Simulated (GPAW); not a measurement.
**Conductance along a series: segments of Pd in an Ag chain**

How does transport respond as one structural variable is stepped? The junctions: segments of Pd in an Ag chain.

Calculated with GPAW 26.7.0; GPAW LCAO, PAW setups; Landauer transmission from Green's functions with principal layers (ASE), zero bias.

## Step 1: Starting point

The cell holds 13 atoms: 12 Ag and 1 Pd. Cell: a = 9.000 Å, b = 9.000 Å, c = 34.371 Å, α = 90.0°, β = 90.0°, γ = 90.0°. Regions: left lead, 6 atoms (6 Ag); channel, 1 atom (1 Pd); right lead, 6 atoms (6 Ag). Vacuum lies along a and b. The structure is stacked along c, and the current runs across the ab planes.

## Step 2: Junction, foreign atoms 1

The structure changes from member to member while basis and functional stay, so that the trend is less open to errors of the level than any single value.

run.py reads:

```python
import json
import numpy as np
from ase import Atoms
from ase.transport.calculators import TransportCalculator
from gpaw import GPAW, FermiDirac
from gpaw.lcao.tools import get_lcao_hamiltonian
from scipy.linalg import eigh

# The junction with lead layers at both ends, along the third cell vector
device = Atoms(
    ['Ag', 'Ag', 'Ag', 'Ag', 'Ag', 'Ag', 'Pd', 'Ag', 'Ag', 'Ag', 'Ag', 'Ag', 'Ag'],
    positions=[
        [4.50000, 4.50000, 1.33000],
        [4.50000, 4.50000, 3.99000],
        [4.50000, 4.50000, 6.65000],
        [4.50000, 4.50000, 9.31000],
        [4.50000, 4.50000, 11.97000],
        [4.50000, 4.50000, 14.63000],
        [4.50000, 4.50000, 17.18570],
        [4.50000, 4.50000, 19.74140],
        [4.50000, 4.50000, 22.40140],
        [4.50000, 4.50000, 25.06140],
        [4.50000, 4.50000, 27.72140],
        [4.50000, 4.50000, 30.38140],
        [4.50000, 4.50000, 33.04140]],
    cell=[[9.0, 0.0, 0.0], [0.0, 9.0, 0.0], [0.0, 0.0, 34.3714]],
    pbc=True)

# One principal layer of the lead: the first 4 atoms of the device
lead = Atoms(
    ['Ag', 'Ag', 'Ag', 'Ag'],
    positions=[
        [4.50000, 4.50000, 1.33000],
        [4.50000, 4.50000, 3.99000],
        [4.50000, 4.50000, 6.65000],
        [4.50000, 4.50000, 9.31000]],
    cell=[[9.0, 0.0, 0.0], [0.0, 9.0, 0.0], [0.0, 0.0, 10.64]],
    pbc=True)

settings = dict(mode='lcao', basis='dzp', xc='LDA', h=0.2,
                occupations=FermiDirac(0.1), maxiter=250,
                mixer=dict(beta=0.1, nmaxold=8, weight=100.0),
                convergence=dict(density=0.0001))
energies = np.arange(-2, 2 + 1e-9, 0.05)
eta = 0.0001
n1, n2 = 1, 1
# k and -k transmit alike, so half of the mesh across the current serves
mesh = [(i, j) for i in range(n1) for j in range(n2) if (i, j) <= (-i % n1, -j % n2)]
weights = np.array([1 if (i, j) == (-i % n1, -j % n2) else 2 for i, j in mesh]) / (n1 * n2)

# [... helper functions left out ...]
fermi_lead = ground_state(lead, (1, 1, 11), 'lead.txt')
fermi_device = ground_state(device, (1, 1, 3), 'device.txt')
# [... loop over the mesh left out, but for ...]
        # Shift the lead onto the potential of the device's first layer
        shift = ((H[:, 0, 0] - H0[:, 0, 0]) / S0[0, 0]).real.mean()
# [...]
kT = 8.617333e-5 * 200
bias = [0.1, 0.2, 0.5, 1.0, 1.5, 2.0]
# [... integrals and printing left out ...]
```

On the command line:

```console
$ OMP_NUM_THREADS=1 OPENBLAS_NUM_THREADS=1 python run.py
```

Output:

```text
basis functions: device 351, principal layer 108
Fermi level: lead -4.1931 eV, device -4.2076 eV; lead shifted by 0.0017 eV
largest coupling past the next layer 3.39e-05 eV, largest misfit of the first layer 0.028 eV
  E-E_F (eV)   T (one spin)  [channel counts left out]
    -2.000    9.9137e-01
    -1.950    9.5005e-01
    -1.900    8.9967e-01
    -1.850    8.3750e-01
    -1.800    7.5913e-01
    -1.750    6.5864e-01
    -1.700    5.2969e-01
    -1.650    3.6692e-01
    -1.600    2.5907e-01
    -1.550    1.8027e-01
    -1.500    7.7608e-02
    -1.450    6.8628e-08
    -1.400    6.6303e-08
    -1.350    6.7538e-08
    -1.300    6.8978e-08
    -1.250    7.0708e-08
[...]
1.650    9.8945e-01
     1.700    9.9034e-01
     1.750    9.9123e-01
     1.800    9.9204e-01
     1.850    9.9284e-01
     1.900    9.9361e-01
     1.950    9.9435e-01
     2.000    9.9505e-01
conductance at 200 K: 0.46411 G0 a cell; thermopower -22.21 uV/K
current from the zero-bias T(E) at 0.1 V: 3.5698 uA
current from the zero-bias T(E) at 0.2 V: 6.9973 uA
current from the zero-bias T(E) at 0.5 V: 16.228 uA
current from the zero-bias T(E) at 1.0 V: 35.536 uA
current from the zero-bias T(E) at 1.5 V: 63.466 uA
current from the zero-bias T(E) at 2.0 V: 97.095 uA
```

Run time: 78 s. Hardware: 1 thread of Arm Neoverse V2, shared host; peak memory 1.3 GiB.

Numbers from this step:

```
conductance                                    : 0.4641 G₀
thermopower                                    : -22.21 μV/K
largest coupling past the next principal layer : 3.39e-5 eV
largest misfit of the first principal layer    : 0.02757 eV
shift that aligns the lead                     : 0.001664 eV
basis functions of the junction                : 351
basis functions of a principal layer           : 108
transmission at the Fermi level (one spin)     : 0.4720
```

One spin. Table of transmission, zone mean by energy, zero at the Fermi level:

energy (eV), transmission, zone mean and a bar:
```
    -2.00      0.991 ##############################
    -1.85      0.838 #########################
    -1.70      0.530 ################
    -1.60      0.259 ########
    -1.45      0.000 
    -1.30      0.000 
    -1.15      0.000 
    -1.05      0.000 
    -0.95      0.979 ##############################
    -0.90      0.876 ##########################
    -0.75      0.664 ####################
    -0.60      0.508 ###############
    -0.50      0.369 ###########
    -0.35      0.109 ###
    -0.20      0.023 #
    -0.05      0.356 ###########
     0.00      0.472 ##############
     0.05      0.566 #################
     0.20      0.741 ######################
     0.35      0.830 #########################
     0.50      0.884 ###########################
     0.60      0.911 ###########################
     0.75      0.940 ############################
     0.90      0.959 #############################
     1.05      0.971 #############################
     1.15      0.976 #############################
     1.30      0.982 ##############################
     1.45      0.985 ##############################
     1.60      0.989 ##############################
     1.70      0.990 ##############################
     1.85      0.993 ##############################
     2.00      0.995 ##############################
```

Not self-consistent under bias; the bias window is split evenly. Current through one cell, from the zero-bias transmission against bias:

```tsv
bias (V)	current through one cell, from the zero-bias transmission (μA)
0.100	3.57
0.200	7.00
0.500	16.2
1.000	35.5
1.500	63.5
2.000	97.1
```

Transmission of the three most open eigenchannels against energy, zero at the Fermi level:

```tsv
energy (eV)	channel 1	channel 2	channel 3
-2.00	0.522	0.235	0.235
-1.85	0.462	0.188	0.188
-1.70	0.367	0.0815	0.0815
-1.60	0.259	6.3e-8	2.6e-10
-1.45	6.4e-8	4.2e-9	2.7e-12
-1.30	6.9e-8	2.3e-12	0
-1.15	7.4e-8	0	0
-1.05	5.9e-6	9.7e-8	8.8e-11
-0.90	0.876	3.4e-8	1.4e-12
-0.75	0.664	4.9e-8	2.9e-12
-0.60	0.508	5.4e-8	3.1e-12
-0.50	0.369	5.5e-8	3.1e-12
-0.35	0.109	5.6e-8	3.2e-12
-0.20	0.0229	6.7e-8	3.2e-12
-0.05	0.356	6.3e-8	3.2e-12
0.00	0.472	6.3e-8	3.2e-12
0.05	0.566	6.3e-8	3.2e-12
0.20	0.741	6.4e-8	3.2e-12
0.35	0.830	6.5e-8	3.2e-12
0.50	0.884	6.5e-8	3.2e-12
0.60	0.911	6.6e-8	3.2e-12
0.75	0.940	6.7e-8	3.2e-12
0.90	0.959	6.7e-8	3.3e-12
1.05	0.971	6.8e-8	3.3e-12
1.15	0.976	6.9e-8	3.3e-12
1.30	0.982	6.9e-8	3.3e-12
1.45	0.985	7.0e-8	3.3e-12
1.60	0.989	7.0e-8	3.3e-12
1.70	0.990	7.1e-8	3.3e-12
1.85	0.993	7.1e-8	3.3e-12
2.00	0.995	7.1e-8	3.3e-12
```

Couplings past the next layer reach 3.4e-5 eV, small enough to drop; the matrix elements of the cell's first layer differ from the bulk lead's by up to 0.028 eV. That layer keeps its own values in the calculation, and only beyond it is the lead taken as perfect. The Fermi levels of lead and junction count from different zeros of potential, one for each periodic cell; with both set to zero, the small remaining shift is what aligns them. By hand: G = 0.4641 × 77.48 μS = 36.0 μS, a resistance of 27.8 kΩ; at 0.1 V a linear junction would pass 3.60 μA, and the integral over the bias window gives 3.57 μA. Mott's formula, S = -(π²/3)(k_B²T/e) d ln T/dE, has the prefactor 4.89 μV/K·eV at 200 K; T = 0.3564 at -0.05 eV and 0.5662 at 0.05 eV give a slope of 4.63 per eV and S = -22.6 μV/K, beside -22.2 μV/K from the thermal integral, which interpolates the same grid.

## Step 3: Junction, 14 atoms: segment atoms = 2

System of this step: 2 Pd atoms in an Ag chain. The cell holds 14 atoms: 12 Ag and 2 Pd. Its edges and angles: a = 9.000 Å, b = 9.000 Å, c = 36.871 Å, α = 90.0°, β = 90.0°, γ = 90.0°. Regions: left lead, 6 atoms (6 Ag); channel, 2 atoms (2 Pd); right lead, 6 atoms (6 Ag). Vacuum lies along a and b. The structure is stacked along c, and the current runs across the ab planes.

run.py, as its differences from that of step 2:

```diff
@@ -10,3 +10,3 @@
 device = Atoms(
-    ['Ag', 'Ag', 'Ag', 'Ag', 'Ag', 'Ag', 'Pd', 'Ag', 'Ag', 'Ag', 'Ag', 'Ag', 'Ag'],
+    ['Ag', 'Ag', 'Ag', 'Ag', 'Ag', 'Ag', 'Pd', 'Pd', 'Ag', 'Ag', 'Ag', 'Ag', 'Ag', 'Ag'],
     positions=[
@@ -19,9 +19,10 @@
         [4.50000, 4.50000, 17.18570],
-        [4.50000, 4.50000, 19.74140],
-        [4.50000, 4.50000, 22.40140],
-        [4.50000, 4.50000, 25.06140],
-        [4.50000, 4.50000, 27.72140],
-        [4.50000, 4.50000, 30.38140],
-        [4.50000, 4.50000, 33.04140]],
-    cell=[[9.0, 0.0, 0.0], [0.0, 9.0, 0.0], [0.0, 0.0, 34.3714]],
+        [4.50000, 4.50000, 19.68570],
+        [4.50000, 4.50000, 22.24140],
+        [4.50000, 4.50000, 24.90140],
+        [4.50000, 4.50000, 27.56140],
+        [4.50000, 4.50000, 30.22140],
+        [4.50000, 4.50000, 32.88140],
+        [4.50000, 4.50000, 35.54140]],
+    cell=[[9.0, 0.0, 0.0], [0.0, 9.0, 0.0], [0.0, 0.0, 36.8714]],
     pbc=True)
@@ -52,3 +53,3 @@
 fermi_lead = ground_state(lead, (1, 1, 11), 'lead.txt')
-fermi_device = ground_state(device, (1, 1, 3), 'device.txt')
+fermi_device = ground_state(device, (1, 1, 2), 'device.txt')
 # [... loop over the mesh left out, but for ...]
```

Output:

```text
basis functions: device 378, principal layer 108
Fermi level: lead -4.1931 eV, device -4.2196 eV; lead shifted by 0.0026 eV
largest coupling past the next layer 3.39e-05 eV, largest misfit of the first layer 0.009 eV
  E-E_F (eV)   T (one spin)  [channel counts left out]
    -2.000    1.1268e+00
    -1.950    1.1417e+00
    -1.900    1.1515e+00
    -1.850    1.1542e+00
    -1.800    1.1477e+00
    -1.750    1.1288e+00
    -1.700    1.0906e+00
    -1.650    1.0152e+00
    -1.600    9.8015e-01
    -1.550    9.9317e-01
    -1.500    9.6436e-01
    -1.450    9.4929e-08
    -1.400    4.4998e-08
    -1.350    4.5478e-08
    -1.300    4.6348e-08
    -1.250    4.7443e-08
[...]
1.650    9.9321e-01
     1.700    9.9341e-01
     1.750    9.9365e-01
     1.800    9.9387e-01
     1.850    9.9414e-01
     1.900    9.9442e-01
     1.950    9.9473e-01
     2.000    9.9505e-01
conductance at 200 K: 0.97798 G0 a cell; thermopower -2.118 uV/K
current from the zero-bias T(E) at 0.1 V: 7.5506 uA
current from the zero-bias T(E) at 0.2 V: 14.915 uA
current from the zero-bias T(E) at 0.5 V: 32.919 uA
current from the zero-bias T(E) at 1.0 V: 52.921 uA
current from the zero-bias T(E) at 1.5 V: 72.204 uA
current from the zero-bias T(E) at 2.0 V: 91.516 uA
```

Elapsed: 74 s, on 1 thread; peak memory 1.4 GiB.

Numbers from this step:

```
conductance                                 : 0.9780 G₀
thermopower                                 : -2.118 μV/K
largest misfit of the first principal layer : 0.009126 eV
shift that aligns the lead                  : 0.002626 eV
basis functions of the junction             : 378
transmission at the Fermi level (one spin)  : 0.9830
```

One spin. Table of transmission, zone mean by energy, zero at the Fermi level:

energy (eV), transmission, zone mean and a bar from the least value:
```
    -2.00       1.13 #############################
    -1.85       1.15 ##############################
    -1.70       1.09 ############################
    -1.60       0.98 #########################
    -1.45       0.00 
    -1.30       0.00 
    -1.15       0.00 
    -1.05       0.00 
    -0.90       0.00 
    -0.75       0.00 
    -0.60       0.00 
    -0.50       0.00 
    -0.35       0.01 
    -0.20       0.44 ############
    -0.05       0.96 #########################
     0.00       0.98 ##########################
     0.05       0.99 ##########################
     0.20       1.00 ##########################
     0.35       1.00 ##########################
     0.50       1.00 ##########################
     0.60       1.00 ##########################
     0.75       0.99 ##########################
     0.90       0.99 ##########################
     1.05       0.99 ##########################
     1.15       0.99 ##########################
     1.30       0.99 ##########################
     1.45       0.99 ##########################
     1.60       0.99 ##########################
     1.70       0.99 ##########################
     1.85       0.99 ##########################
     2.00       1.00 ##########################
```

Not self-consistent under bias; the bias window is split evenly. Table of current through one cell, from the zero-bias transmission by bias:

```tsv
bias (V)	current through one cell, from the zero-bias transmission (μA)
0.100	7.55
0.200	14.9
0.500	32.9
1.000	52.9
1.500	72.2
2.000	91.5
```

Transmission of the three most open eigenchannels against energy, zero at the Fermi level:

```tsv
energy (eV)	channel 1	channel 2	channel 3
-2.00	0.855	0.136	0.136
-1.90	0.883	0.134	0.134
-1.80	0.913	0.118	0.118
-1.70	0.944	0.0731	0.0731
-1.55	0.993	4.3e-8	2.5e-11
-1.45	5.0e-8	4.5e-8	9.4e-12
-1.35	4.5e-8	3.7e-12	1.9e-12
-1.25	4.7e-8	3.2e-12	0
-1.15	4.9e-8	1.2e-12	0
-1.05	4.1e-6	5.6e-11	2.1e-11
-0.90	0.00244	3.6e-9	0
-0.80	0.00107	6.2e-9	2.2e-12
-0.70	3.3e-4	2.0e-9	0
-0.60	7.0e-6	3.9e-7	6.4e-12
-0.50	5.7e-12	0	0
-0.40	0.00185	2.3e-8	3.7e-12
-0.25	0.186	3.8e-8	4.2e-12
-0.15	0.722	4.0e-8	4.2e-12
-0.05	0.958	4.1e-8	4.2e-12
0.00	0.983	4.1e-8	4.2e-12
0.05	0.992	4.1e-8	4.2e-12
0.15	0.997	4.2e-8	4.2e-12
0.25	0.997	4.2e-8	4.2e-12
0.40	0.997	4.3e-8	4.2e-12
0.50	0.996	4.3e-8	4.2e-12
0.60	0.996	4.3e-8	4.2e-12
0.70	0.995	4.3e-8	4.2e-12
0.80	0.994	4.4e-8	4.2e-12
0.90	0.994	4.4e-8	4.2e-12
1.05	0.993	4.4e-8	4.1e-12
1.15	0.993	4.4e-8	4.1e-12
1.25	0.993	4.5e-8	4.1e-12
1.35	0.993	4.5e-8	4.1e-12
1.45	0.993	4.5e-8	4.1e-12
1.55	0.993	4.5e-8	4.1e-12
1.70	0.993	4.5e-8	4.1e-12
1.80	0.994	4.5e-8	4.1e-12
1.90	0.994	4.5e-8	4.1e-12
2.00	0.995	4.5e-8	4.0e-12
```

The conductance, 0.978 G₀, lies 111 % above that of the member before.

## Step 4: Junction, 15 atoms: segment atoms = 3

System of this step: 3 Pd atoms in an Ag chain. The cell holds 15 atoms: 12 Ag and 3 Pd. Cell: a = 9.000 Å, b = 9.000 Å, c = 39.371 Å, α = 90.0°, β = 90.0°, γ = 90.0°. Regions: left lead, 6 atoms (6 Ag); channel, 3 atoms (3 Pd); right lead, 6 atoms (6 Ag). Vacuum lies along a and b. The structure is stacked along c, and the current runs across the ab planes.

run.py, as its differences from that of step 3:

```diff
@@ -10,3 +10,3 @@
 device = Atoms(
-    ['Ag', 'Ag', 'Ag', 'Ag', 'Ag', 'Ag', 'Pd', 'Pd', 'Ag', 'Ag', 'Ag', 'Ag', 'Ag', 'Ag'],
+    ['Ag', 'Ag', 'Ag', 'Ag', 'Ag', 'Ag', 'Pd', 'Pd', 'Pd', 'Ag', 'Ag', 'Ag', 'Ag', 'Ag', 'Ag'],
     positions=[
@@ -20,9 +20,10 @@
         [4.50000, 4.50000, 19.68570],
-        [4.50000, 4.50000, 22.24140],
-        [4.50000, 4.50000, 24.90140],
-        [4.50000, 4.50000, 27.56140],
-        [4.50000, 4.50000, 30.22140],
-        [4.50000, 4.50000, 32.88140],
-        [4.50000, 4.50000, 35.54140]],
-    cell=[[9.0, 0.0, 0.0], [0.0, 9.0, 0.0], [0.0, 0.0, 36.8714]],
+        [4.50000, 4.50000, 22.18570],
+        [4.50000, 4.50000, 24.74140],
+        [4.50000, 4.50000, 27.40140],
+        [4.50000, 4.50000, 30.06140],
+        [4.50000, 4.50000, 32.72140],
+        [4.50000, 4.50000, 35.38140],
+        [4.50000, 4.50000, 38.04140]],
+    cell=[[9.0, 0.0, 0.0], [0.0, 9.0, 0.0], [0.0, 0.0, 39.3714]],
     pbc=True)
```

Output:

```text
basis functions: device 405, principal layer 108
Fermi level: lead -4.1931 eV, device -4.2316 eV; lead shifted by 0.0051 eV
largest coupling past the next layer 3.39e-05 eV, largest misfit of the first layer 0.013 eV
  E-E_F (eV)   T (one spin)  [channel counts left out]
    -2.000    2.4439e+00
    -1.950    2.0766e+00
    -1.900    1.5271e+00
[...]
1.950    9.9900e-01
     2.000    9.9900e-01
conductance at 200 K: 0.97607 G0 a cell; thermopower 1.078 uV/K
current from the zero-bias T(E) at 0.1 V: 7.5614 uA
current from the zero-bias T(E) at 0.2 V: 15.114 uA
current from the zero-bias T(E) at 0.5 V: 37.534 uA
current from the zero-bias T(E) at 1.0 V: 71.367 uA
current from the zero-bias T(E) at 1.5 V: 98.082 uA
current from the zero-bias T(E) at 2.0 V: 119.77 uA
```

Elapsed: 91 s, on 1 thread; peak memory 1.5 GiB.

One spin. Transmission, zone mean against energy, zero at the Fermi level:

energy (eV), transmission, zone mean and a bar:
```
    -2.00       2.44 ##############################
    -1.90       1.53 ###################
    -1.80       0.76 #########
    -1.70       0.38 #####
    -1.55       0.11 #
    -1.45       0.00 
    -1.35       0.00 
    -1.25       0.00 
    -1.15       0.00 
    -1.05       0.00 
    -0.90       0.14 ##
    -0.80       0.23 ###
    -0.70       0.34 ####
    -0.60       0.46 ######
    -0.50       0.63 ########
    -0.40       0.80 ##########
    -0.25       0.97 ############
    -0.15       1.00 ############
    -0.05       0.99 ############
     0.00       0.98 ############
     0.05       0.96 ############
     0.15       0.94 ############
     0.25       0.93 ###########
     0.40       0.92 ###########
     0.50       0.93 ###########
     0.60       0.94 ############
     0.70       0.95 ############
     0.80       0.96 ############
     0.90       0.97 ############
     1.05       0.98 ############
     1.15       0.99 ############
     1.25       0.99 ############
     1.35       0.99 ############
     1.45       1.00 ############
     1.55       1.00 ############
     1.70       1.00 ############
     1.80       1.00 ############
     1.90       1.00 ############
     2.00       1.00 ############
```

The conductance equals that of the member before to 0.2 %.

(Continued in part 2 of 2.)

[Logs are printed without paths, hosts, clocks, repeated set-up lines and the standing remarks that a program may print on its own settings, such as how far it seeks lower states.]

[Hosts, paths, dates, database ids (printed as entryN), source tags and the programs' standing remarks are cut or masked in the printed files.]
